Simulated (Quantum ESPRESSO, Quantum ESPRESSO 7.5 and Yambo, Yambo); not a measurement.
# A GW chain in Yambo: BP (honeycomb monolayer)

How does a plane-wave GW calculation on BP (honeycomb monolayer) run from the first input to the gap?

Calculated with Quantum ESPRESSO 7.5 and Yambo 5.3.0; PBE and many-body steps on it, plane waves.

## Step 1: The structure

The cell holds 2 atoms: 1 B and 1 P. Cell: a = 3.213 Å, b = 3.213 Å, c = 14.000 Å, α = 90.0°, β = 90.0°, γ = 120.0°. Vacuum lies along c.

Structure file:

```cif
data_structure
_symmetry_space_group_name_H-M 'P 1'
_symmetry_Int_Tables_number 1
_cell_length_a 3.2130
_cell_length_b 3.2130
_cell_length_c 14.0000
_cell_angle_alpha 90.000
_cell_angle_beta 90.000
_cell_angle_gamma 120.000
_cell_volume 125.16
loop_
_atom_site_label
_atom_site_type_symbol
_atom_site_fract_x
_atom_site_fract_y
_atom_site_fract_z
_atom_site_occupancy
B1 B 0.33333 0.66667 0.50000 1
P2 P 0.66667 0.33333 0.50000 1
```

The structure was relaxed with PBE. The runs that relaxed it are not among those shown.

## Step 2: Ground state

This step: Quantum ESPRESSO 7.5; DFT, PBE, plane waves, norm-conserving pseudopotentials.

The ground-state density comes first.

pw.in reads:

```
&control
  calculation = 'scf'
  prefix = 'x'
  outdir = 'o'
  pseudo_dir = 'pseudo'
/
&system
  ibrav = 0
  nat = 2
  ntyp = 2
  ecutwfc = 68.0
  nbnd = 9
  force_symmorphic = .true.
/
&electrons
  conv_thr = 1e-10
  electron_maxstep = 80
  mixing_beta = 0.5
/
ATOMIC_SPECIES
  B 10.81 B.upf
  P 30.974 P.upf
CELL_PARAMETERS angstrom
  3.2129855102 -0.0000000000 0.0000000000
  -1.6064927551 2.7825270738 0.0000000000
  0.0000000000 0.0000000000 14.0000000000
ATOMIC_POSITIONS crystal
  B 0.3333333333 0.6666666667 0.5000000000
  P 0.6666666667 0.3333333333 0.5000000000
K_POINTS automatic
  12 12 1 0 0 0
```

The run is started by

```
$ OMP_NUM_THREADS=1 mpirun -n 4 pw.x -nk 4 -in pw.in > pw.out
```

The log of the run:

```text
Program PWSCF v.7.5 starts

     This program is part of the open-source Quantum ESPRESSO suite
     for quantum simulation of materials; please cite
         "P. Giannozzi et al., J. Phys.:Condens. Matter 21 395502 (2009);
         "P. Giannozzi et al., J. Phys.:Condens. Matter 29 465901 (2017);
         "P. Giannozzi et al., J. Chem. Phys. 152 154105 (2020);
     in publications or presentations arising from this work. More details at
     Message from routine setup:
     using ibrav=0 with symmetry is DISCOURAGED, use correct ibrav instead

     G-vector sticks info

     bravais-lattice index     =            0
     lattice parameter (alat)  =       6.0717  a.u.
     unit-cell volume          =     844.6423 (a.u.)^3
     number of atoms/cell      =            2
     number of atomic types    =            2
     number of electrons       =         8.00
     number of Kohn-Sham states=            9
     kinetic-energy cutoff     =      68.0000  Ry
     charge density cutoff     =     272.0000  Ry
     scf convergence threshold =      1.0E-10
     mixing beta               =       0.5000
     number of iterations used =            8  plain     mixing
     Exchange-correlation= PBE
                           (   1   4   3   4   0   0   0)

     celldm(1)=   6.071663  celldm(2)=   0.000000  celldm(3)=   0.000000
     celldm(4)=   0.000000  celldm(5)=   0.000000  celldm(6)=   0.000000

     crystal axes: (cart. coord. in units of alat)
               a(1) = (   1.000000  -0.000000   0.000000 )
               a(2) = (  -0.500000   0.866025   0.000000 )
               a(3) = (   0.000000   0.000000   4.357318 )

     reciprocal axes: (cart. coord. in units 2 pi/alat)
               b(1) = (  1.000000  0.577350 -0.000000 )
               b(2) = (  0.000000  1.154701 -0.000000 )
               b(3) = ( -0.000000 -0.000000  0.229499 )
     Pseudo is Norm-conserving + core correction, Zval =  3.0
     Generated using ONCVPSP code by D. R. Hamann
     Using radial grid of 1534 points,  4 beta functions with:
     Pseudo is Norm-conserving + core correction, Zval =  5.0
     Generated using ONCVPSP code by D. R. Hamann
     Using radial grid of 1298 points,  6 beta functions with:
     B                 3.00    10.81000     B ( 1.00)
     P                 5.00    30.97400     P ( 1.00)

     12 Sym. Ops. (no inversion) found

   Cartesian axes

     site n.     atom                  positions (alat units)
         1        B      tau(   1) = (  -0.0000000   0.5773503   2.1786591  )
         2        P      tau(   2) = (   0.5000000   0.2886751   2.1786591  )

     number of k points=    19
                       cart. coord. in units 2pi/alat
        k(    1) = (   0.0000000   0.0000000   0.0000000), wk =   0.0138889
        k(    2) = (   0.0000000   0.0962250   0.0000000), wk =   0.0833333
        k(    3) = (   0.0000000   0.1924501   0.0000000), wk =   0.0833333
        k(    4) = (   0.0000000   0.2886751   0.0000000), wk =   0.0833333
        k(    5) = (   0.0000000   0.3849002   0.0000000), wk =   0.0833333
        k(    6) = (   0.0000000   0.4811252   0.0000000), wk =   0.0833333
        k(    7) = (   0.0000000  -0.5773503   0.0000000), wk =   0.0416667
        k(    8) = (   0.0833333   0.1443376   0.0000000), wk =   0.0833333
        k(    9) = (   0.0833333   0.2405626   0.0000000), wk =   0.1666667
        k(   10) = (   0.0833333   0.3367877   0.0000000), wk =   0.1666667
     [... 7 further rows ...]
        k(   18) = (   0.2500000   0.5292377   0.0000000), wk =   0.1666667
        k(   19) = (   0.3333333   0.5773503   0.0000000), wk =   0.0277778

     Dense  grid:    63979 G-vectors     FFT dimensions: (  32,  32, 144)

     Initial potential from superposition of free atoms

     starting charge       7.9996, renormalised to       8.0000
     Starting wfcs are    8 randomized atomic wfcs +    1 random wfcs

     per-process dynamical memory:    42.0 Mb

     Self-consistent Calculation

     iteration #  1     ecut=    68.00 Ry     beta= 0.50

     total energy              =     -19.70770483 Ry
     estimated scf accuracy    <       0.17793260 Ry

     iteration #  2     ecut=    68.00 Ry     beta= 0.50

     total energy              =     -19.73551510 Ry
     estimated scf accuracy    <       0.01870707 Ry

     iteration #  3     ecut=    68.00 Ry     beta= 0.50

     total energy              =     -19.73737756 Ry
     estimated scf accuracy    <       0.00227154 Ry

     iteration #  4     ecut=    68.00 Ry     beta= 0.50

     total energy              =     -19.73756453 Ry
     estimated scf accuracy    <       0.00012105 Ry

     iteration #  5     ecut=    68.00 Ry     beta= 0.50

     total energy              =     -19.73758022 Ry
     estimated scf accuracy    <       0.00001274 Ry

     iteration #  6     ecut=    68.00 Ry     beta= 0.50

     total energy              =     -19.73758206 Ry
     estimated scf accuracy    <       0.00000021 Ry

     iteration #  7     ecut=    68.00 Ry     beta= 0.50

     total energy              =     -19.73758225 Ry
     estimated scf accuracy    <       0.00000018 Ry

     iteration #  8     ecut=    68.00 Ry     beta= 0.50

     total energy              =     -19.73758226 Ry
     estimated scf accuracy    <       0.00000002 Ry

     iteration #  9     ecut=    68.00 Ry     beta= 0.50

     total energy              =     -19.73758227 Ry
     estimated scf accuracy    <          5.1E-10 Ry

     iteration # 10     ecut=    68.00 Ry     beta= 0.50

     total energy              =     -19.73758227 Ry
     estimated scf accuracy    <          3.0E-10 Ry

     iteration # 11     ecut=    68.00 Ry     beta= 0.50

     End of self-consistent calculation

          k = 0.0000 0.0000 0.0000 (  7899 PWs)   bands (ev):

   -16.1762  -6.6286  -4.1563  -4.1563   1.2673   2.1655   2.1655   2.5844
     2.9241

          k = 0.0000 0.0962 0.0000 (  7931 PWs)   bands (ev):

   -16.0708  -6.5141  -4.6920  -4.3600   1.3848   1.9744   2.5936   2.7150
     3.1795

          k = 0.0000 0.1925 0.0000 (  7968 PWs)   bands (ev):

   -15.7574  -6.1734  -5.9528  -4.8310   1.4594   1.8675   3.1026   3.6206
     3.7324

          k = 0.0000 0.2887 0.0000 (  8002 PWs)   bands (ev):

     [... further k-points ...]

     highest occupied, lowest unoccupied level (ev):    -2.4907   -1.5921

!    total energy              =     -19.73758227 Ry
     estimated scf accuracy    <          1.3E-12 Ry

     The total energy is the sum of the following terms:
     one-electron contribution =     -77.39277313 Ry
     hartree contribution      =      39.83663842 Ry
     xc contribution           =      -6.50502248 Ry
     ewald contribution        =      24.32357491 Ry

     convergence has been achieved in  11 iterations

     XML data file, charge density, pseudopotentials, collected wavefunctions

=------------------------------------------------------------------------------=
   JOB DONE.
=------------------------------------------------------------------------------=
```

Elapsed: 6.8 s, on 4 MPI ranks of Arm Neoverse V1, shared host; peak memory 0.33 GiB; 27 s of CPU time.

Numbers from this step:

```
total energy               : -268.5435 eV
gap                        : 0.8986 eV
k of the valence top       : 0.3333, 0.3333, 0
k of the conduction bottom : 0.3333, 0.3333, 0
least direct gap           : 0.8986 eV
```

The gap is direct, at (0.333, 0.333, 0.000).

## Step 3: Bands along the symmetry lines

The cheap functional maps the bands first; the places of the edges decide which points the dearer methods must see.

pw.in reads:

```
&control
  calculation = 'bands'
  prefix = 'x'
  outdir = 'o'
  pseudo_dir = 'pseudo'
/
&system
  ibrav = 0
  nat = 2
  ntyp = 2
  ecutwfc = 68.0
  nbnd = 10
  force_symmorphic = .true.
/
&electrons
  conv_thr = 1e-9
  electron_maxstep = 80
  diago_full_acc = .true.
  diago_thr_init = 5e-6
/
ATOMIC_SPECIES
  B 10.81 B.upf
  P 30.974 P.upf
CELL_PARAMETERS angstrom
  3.2129855102 -0.0000000000 0.0000000000
  -1.6064927551 2.7825270738 0.0000000000
  0.0000000000 0.0000000000 14.0000000000
ATOMIC_POSITIONS crystal
  B 0.3333333333 0.6666666667 0.5000000000
  P 0.6666666667 0.3333333333 0.5000000000
K_POINTS crystal
  25
  0.00000000 0.00000000 0.00000000 1
  0.06250000 0.00000000 0.00000000 1
  0.12500000 0.00000000 0.00000000 1
  0.18750000 0.00000000 0.00000000 1
  0.25000000 0.00000000 0.00000000 1
  0.31250000 0.00000000 0.00000000 1
  0.37500000 0.00000000 0.00000000 1
  0.43750000 0.00000000 0.00000000 1
  0.50000000 0.00000000 0.00000000 1
  0.47916667 0.04166667 0.00000000 1
  0.45833333 0.08333333 0.00000000 1
  0.43750000 0.12500000 0.00000000 1
  0.41666666 0.16666666 0.00000000 1
  0.39583333 0.20833333 0.00000000 1
  0.37500000 0.25000000 0.00000000 1
  0.35416666 0.29166666 0.00000000 1
  0.33333333 0.33333333 0.00000000 1
  0.29166666 0.29166666 0.00000000 1
  0.25000000 0.25000000 0.00000000 1
  0.20833333 0.20833333 0.00000000 1
  0.16666666 0.16666666 0.00000000 1
  0.12500000 0.12500000 0.00000000 1
  0.08333333 0.08333333 0.00000000 1
  0.04166667 0.04166667 0.00000000 1
  0.00000000 0.00000000 0.00000000 1
```

The log of the run:

```text
[banner, memory and clock lines left out]
Program PWSCF v.7.5 starts

     Atomic positions and unit cell read from directory:
     o/x.save/

     Message from routine setup:
     using ibrav=0 with symmetry is DISCOURAGED, use correct ibrav instead

     G-vector sticks info

     bravais-lattice index     =            0
     lattice parameter (alat)  =       6.0717  a.u.
     unit-cell volume          =     844.6423 (a.u.)^3
     number of atoms/cell      =            2
     number of atomic types    =            2
     number of electrons       =         8.00
     number of Kohn-Sham states=           10
     kinetic-energy cutoff     =      68.0000  Ry
     charge density cutoff     =     272.0000  Ry
     Exchange-correlation= PBE
                           (   1   4   3   4   0   0   0)

     celldm(1)=   6.071663  celldm(2)=   0.000000  celldm(3)=   0.000000
     celldm(4)=   0.000000  celldm(5)=   0.000000  celldm(6)=   0.000000

     crystal axes: (cart. coord. in units of alat)
               a(1) = (   1.000000  -0.000000   0.000000 )
               a(2) = (  -0.500000   0.866025   0.000000 )
               a(3) = (   0.000000   0.000000   4.357318 )

     reciprocal axes: (cart. coord. in units 2 pi/alat)
               b(1) = (  1.000000  0.577350 -0.000000 )
               b(2) = (  0.000000  1.154701 -0.000000 )
               b(3) = ( -0.000000 -0.000000  0.229499 )
     Pseudo is Norm-conserving + core correction, Zval =  3.0
     Generated using ONCVPSP code by D. R. Hamann
     Using radial grid of 1534 points,  4 beta functions with:
     Pseudo is Norm-conserving + core correction, Zval =  5.0
     Generated using ONCVPSP code by D. R. Hamann
     Using radial grid of 1298 points,  6 beta functions with:
     B                 3.00    10.81000     B ( 1.00)
     P                 5.00    30.97400     P ( 1.00)

     12 Sym. Ops. (no inversion) found

   Cartesian axes

     site n.     atom                  positions (alat units)
         1        B      tau(   1) = (  -0.0000000   0.5773503   2.1786591  )
         2        P      tau(   2) = (   0.5000000   0.2886751   2.1786591  )

     number of k points=    25
                       cart. coord. in units 2pi/alat
        k(    1) = (   0.0000000   0.0000000   0.0000000), wk =   0.0800000
        k(    2) = (   0.0625000   0.0360844   0.0000000), wk =   0.0800000
        k(    3) = (   0.1250000   0.0721688   0.0000000), wk =   0.0800000
[...]
[... 13 further rows ...]
        k(   24) = (   0.0416667   0.0721688   0.0000000), wk =   0.0800000
        k(   25) = (   0.0000000   0.0000000   0.0000000), wk =   0.0800000

     Dense  grid:    63979 G-vectors     FFT dimensions: (  32,  32, 144)

     The potential is recalculated from file :
     o/x.save/charge-density

     Starting wfcs are    8 randomized atomic wfcs +    2 random wfcs

     Band Structure Calculation

     End of band structure calculation

          k = 0.0000 0.0000 0.0000 (  7899 PWs)   bands (ev):

   -16.1762  -6.6286  -4.1563  -4.1563   1.2673   2.1655   2.1655   2.5844
     2.9241   3.3345

          k = 0.0625 0.0361 0.0000 (  7929 PWs)   bands (ev):

   -16.1168  -6.5641  -4.4677  -4.2747   1.3347   2.0485   2.4102   2.6579
     3.0912   3.5638

          k = 0.1250 0.0722 0.0000 (  7946 PWs)   bands (ev):

   -15.9396  -6.3716  -5.2669  -4.5775   1.5000   1.8247   2.8776   3.0904
     3.3767   4.2770

[...]
k = 0.0417 0.0722 0.0000 (  7928 PWs)   bands (ev):

   -16.0971  -6.5427  -4.5589  -4.3193   1.3570   2.0477   2.4464   2.6824
     3.1352   3.6533

          k = 0.0000 0.0000 0.0000 (  7899 PWs)   bands (ev):

   -16.1762  -6.6286  -4.1563  -4.1563   1.2673   2.1655   2.1655   2.5844
     2.9241   3.3345

     XML data file, pseudopotentials, collected wavefunctions
```

It took 4.4 s on 4 MPI ranks; peak memory 0.25 GiB; 17 s of CPU time.

This step gave:

| Property | Result |
| --- | --- |
| gap | 0.8986 eV |
| k of the valence top | 0.3333, 0.3333, 0 |
| k of the conduction bottom | 0.3333, 0.3333, 0 |
| least direct gap | 0.8986 eV |

The gap is 0.899 eV, as in the run before at this level.

The electronic bands at the labelled points (eV, zero at the top of the highest filled band; v1 is the highest filled band, c1 the lowest empty one):

```csv
point,v4,v3,v2,v1,c1,c2,c3,c4
Γ,-13.69,-4.14,-1.67,-1.67,3.76,4.66,4.66,5.08
halfway,-12.76,-4.97,-3.13,-2.86,3.54,4.96,5.12,6.26
M,-10.90,-8.32,-3.65,-1.05,1.48,2.84,7.84,8.78
halfway,-10.66,-8.12,-5.00,-0.71,1.39,4.83,7.55,8.05
K,-10.26,-7.91,-6.26,0.00,0.90,6.40,7.27,8.46
halfway,-12.46,-5.29,-3.79,-2.80,4.55,4.83,5.39,6.45
Γ,-13.69,-4.14,-1.67,-1.67,3.76,4.66,4.66,5.08
```

The electronic bands as a text plot (rows in eV, shown from -8.0 to 5.4 only):

```
    5.1 |++++++   +++                            ++++++      ++++
    4.6 |+++++++++                 +                +++++++++++++
    4.0 |+++++++++   ++          ++                       +++++++
    3.5 |         +++++         +                +++
    2.9 |              +++++++++
    2.3 |                                     +++
    1.8 |                 ++
    1.2 |                   +++++++++++++  +++
    0.7 |                                ++
    0.1 |                              ****
   -0.5 |                          ****    ***
   -1.0 |                   *******           ***
   -1.6 |****             **                                 ****
   -2.1 | *****        ***                       ***      ******
   -2.7 |    **********                             ***
   -3.2 |         ********                             ******
   -3.8 | ********        *******                   ***   ******
   -4.4 |*                       **              ***   ***      *
   -4.9 |         ***              *
   -5.5 |                           **        ***   ***
   -6.0 |            **               ********
   -6.6 |                                        ***
   -7.2 |              ***                    ***
   -7.7 |                 **          ********
         Γ                   M           K                      Γ
```

## Step 4: Empty states on the mesh, 9×9×1 mesh, 62 bands

The sums over transitions need many empty states on a uniform mesh; this step solves for them.

pw.in reads:

```
&control
  calculation = 'nscf'
  prefix = 'x'
  outdir = 'o'
  pseudo_dir = 'pseudo'
/
&system
  ibrav = 0
  nat = 2
  ntyp = 2
  ecutwfc = 68.0
  nbnd = 62
  force_symmorphic = .true.
/
&electrons
  conv_thr = 1e-9
  electron_maxstep = 80
  diago_full_acc = .true.
  diago_thr_init = 5e-6
/
ATOMIC_SPECIES
  B 10.81 B.upf
  P 30.974 P.upf
CELL_PARAMETERS angstrom
  3.2129855102 -0.0000000000 0.0000000000
  -1.6064927551 2.7825270738 0.0000000000
  0.0000000000 0.0000000000 14.0000000000
ATOMIC_POSITIONS crystal
  B 0.3333333333 0.6666666667 0.5000000000
  P 0.6666666667 0.3333333333 0.5000000000
K_POINTS automatic
  9 9 1 0 0 0
```

The log of the run:

```text
[banner, memory and clock lines left out]
Program PWSCF v.7.5 starts

     Atomic positions and unit cell read from directory:
     o/x.save/

     Message from routine setup:
     using ibrav=0 with symmetry is DISCOURAGED, use correct ibrav instead

     G-vector sticks info

     bravais-lattice index     =            0
     lattice parameter (alat)  =       6.0717  a.u.
     unit-cell volume          =     844.6423 (a.u.)^3
     number of atoms/cell      =            2
     number of atomic types    =            2
     number of electrons       =         8.00
     number of Kohn-Sham states=           62
     kinetic-energy cutoff     =      68.0000  Ry
     charge density cutoff     =     272.0000  Ry
     Exchange-correlation= PBE
                           (   1   4   3   4   0   0   0)

     celldm(1)=   6.071663  celldm(2)=   0.000000  celldm(3)=   0.000000
     celldm(4)=   0.000000  celldm(5)=   0.000000  celldm(6)=   0.000000

     crystal axes: (cart. coord. in units of alat)
               a(1) = (   1.000000  -0.000000   0.000000 )
               a(2) = (  -0.500000   0.866025   0.000000 )
               a(3) = (   0.000000   0.000000   4.357318 )

     reciprocal axes: (cart. coord. in units 2 pi/alat)
               b(1) = (  1.000000  0.577350 -0.000000 )
               b(2) = (  0.000000  1.154701 -0.000000 )
               b(3) = ( -0.000000 -0.000000  0.229499 )
     Pseudo is Norm-conserving + core correction, Zval =  3.0
     Generated using ONCVPSP code by D. R. Hamann
     Using radial grid of 1534 points,  4 beta functions with:
     Pseudo is Norm-conserving + core correction, Zval =  5.0
     Generated using ONCVPSP code by D. R. Hamann
     Using radial grid of 1298 points,  6 beta functions with:
     B                 3.00    10.81000     B ( 1.00)
     P                 5.00    30.97400     P ( 1.00)

     12 Sym. Ops. (no inversion) found

   Cartesian axes

     site n.     atom                  positions (alat units)
         1        B      tau(   1) = (  -0.0000000   0.5773503   2.1786591  )
         2        P      tau(   2) = (   0.5000000   0.2886751   2.1786591  )

     number of k points=    12
                       cart. coord. in units 2pi/alat
        k(    1) = (   0.0000000   0.0000000   0.0000000), wk =   0.0246914
        k(    2) = (   0.0000000   0.1283001   0.0000000), wk =   0.1481481
        k(    3) = (   0.0000000   0.2566001   0.0000000), wk =   0.1481481
[...]
k(   11) = (   0.2222222   0.5132002   0.0000000), wk =   0.2962963
        k(   12) = (   0.3333333   0.5773503   0.0000000), wk =   0.0493827

     Dense  grid:    63979 G-vectors     FFT dimensions: (  32,  32, 144)

     The potential is recalculated from file :
     o/x.save/charge-density

     Starting wfcs are    8 randomized atomic wfcs +   54 random wfcs

     Band Structure Calculation

     End of band structure calculation

          k = 0.0000 0.0000 0.0000 (  7899 PWs)   bands (ev):

   -16.1762  -6.6286  -4.1563  -4.1563   1.2673   2.1655   2.1655   2.5844
     2.9241   3.3344   5.5480   6.1197   6.2317  10.2749  10.2751  11.0853
    11.0853  11.1306  15.9255  16.6380  16.6380  17.3054  18.5728  20.0274
[...]
27.3612  28.9780  29.3905  29.3905  29.9673  30.0261

          k = 0.0000 0.1283 0.0000 (  7938 PWs)   bands (ev):

[...]
28.1006  28.3885  28.4200  28.5255  28.8848  29.7164

          k = 0.0000 0.2566 0.0000 (  7980 PWs)   bands (ev):

[...]
23.6158  24.4088  25.6659  25.7588  26.0334  26.4450  26.5627  26.6551
    26.8813  27.4378  27.6189  27.7562  27.8502  27.8818  28.9689  29.4328
    30.0765  30.1957  30.4472  30.5058  30.8546  31.8124

          k = 0.0000 0.3849 0.0000 (  7982 PWs)   bands (ev):

     [... further k-points ...]

     highest occupied, lowest unoccupied level (ev):    -2.4907   -1.5921

     XML data file, pseudopotentials, collected wavefunctions
```

Run time: 11 s. Hardware: 4 MPI ranks; peak memory 0.41 GiB; 46 s of CPU time.

Numbers from this step:

```yaml
gap: 0.8986 eV
k_of_the_valence_top: 0.3333, 0.3333, 0
k_of_the_conduction_bottom: 0.3333, 0.3333, 0
least_direct_gap: 0.8986 eV
k_points_computed: 12
lowest_point_of_the_top_converged_band_above_the_valence_top: 32.21 eV
```

On this mesh the gap is 0.899 eV.

(Part 1 of 2 ends here.)

[Paths, hosts, dates, memory and timing lines, banners, echoed tables and standing remarks are left out of the program output.]

[Logs are printed without paths, hosts, clocks, repeated set-up lines and the standing remarks that a program may print on its own settings, such as how far it seeks lower states.]

[Runs of the session that timed out or met a known fault of the program may be left out.]

[Hosts, paths, dates, database ids (printed as entryN), source tags and the programs' standing remarks are cut or masked in the printed files.]
